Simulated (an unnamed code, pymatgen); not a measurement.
**From a powder pattern to the unit cell**

Radiation: neutrons of λ = 1.622 Å (absorption by B left out). One phase. Its formula is HfB4W. Its calculated density is 12.28 g/cm³.

The pattern is calculated, not measured: kinematic powder neutron diffraction, constant wavelength, bound coherent scattering lengths of natural elements, Lorentz factor 1/(sin² θ cos θ), nuclear scattering alone (pymatgen; no thermal factor). Listed are lines of intensity 1 or more between 5° and 90°.

| 2θ (°) | d (Å) | I |
| --- | --- | --- |
| 14.069 | 6.6223 | 1.1 |
| 28.355 | 3.3112 | 5.5 |
| 38.129 | 2.4829 | 2.8 |
| 43.110 | 2.2074 | 1.1 |
| 45.842 | 2.0824 | 100.0 |
| 58.663 | 1.6556 | 23.3 |
| 63.265 | 1.5463 | 63.6 |
| 70.738 | 1.4011 | 7.0 |
| 79.636 | 1.2665 | 2.5 |
| 81.576 | 1.2415 | 43.2 |
| 86.173 | 1.1872 | 2.0 |

Find the lattice, the cell and the symmetry.

The lines index on hexagonal axes, where 1/d² = 4(h² + hk + k²)/(3a²) + l²/c². Least squares over the listed lines gives 4/(3a²) = 0.139405 and 1/c² = 0.022802 Å⁻².

```
2θ (°)  1/d² obs  hkl  1/d² calc
14.069   0.02280  001    0.02280
28.355   0.09121  002    0.09121
38.129   0.16221  101    0.16221
43.110   0.20522  003    0.20522
45.842   0.23061  102    0.23061
58.663   0.36484  004    0.36484
63.265   0.41821  110    0.41822
70.738   0.50942  112    0.50942
79.636   0.62344  113    0.62344
81.576   0.64883  202    0.64883
86.173   0.70946  105    0.70947
```

Cell: a = 3.0926 Å, c = 6.6223 Å; volume 54.9 Å³.

In the true structure no condition holds for general hkl: the lattice is primitive. The space group sets no further condition on zones or rows. Absences alone leave P3, P-3, P312, P321, P3m1, P31m, P-31m, P-3m1, P6, P-6, P6/m, P622, P6mm, P-6m2, P-62m and P6/mmm; intensities must choose among them.

Z = ρV/(1.6605 M) = 12.28 × 54.9/(1.6605 × 405.57) = 1.00, so Z = 1.

The pattern was computed from this structure, HfB₄W, P6/mmm (no. 191):

| site | atom | x | y | z |
| --- | --- | --- | --- | --- |
| 1b | W | 0 | 0 | 1/2 |
| 1a | Hf | 0 | 0 | 0 |
| 4h | B | 2/3 | 1/3 | 0.2568 |

A made-up structure: cell and coordinates come from a PBEsol relaxation of a made-up starting structure.

Run times and hardware (HfB4W), all on 4 threads of AMD EPYC 9B45 (Zen 5), shared host:

| program | run | level | atoms | k-mesh | cutoff | wall time |
| --- | --- | --- | --- | --- | --- | --- |
| pymatgen | neutron powder pattern | – | – | – | – | 0.78 s |
| unnamed code | cell relaxation | PBEsol | 6 | 10×10×4 | 420 eV | 3.6 s |

[Logs are printed without paths, hosts, clocks, repeated set-up lines and the standing remarks that a program may print on its own settings, such as how far it seeks lower states.]

[A formula made up here can match a known compound.]
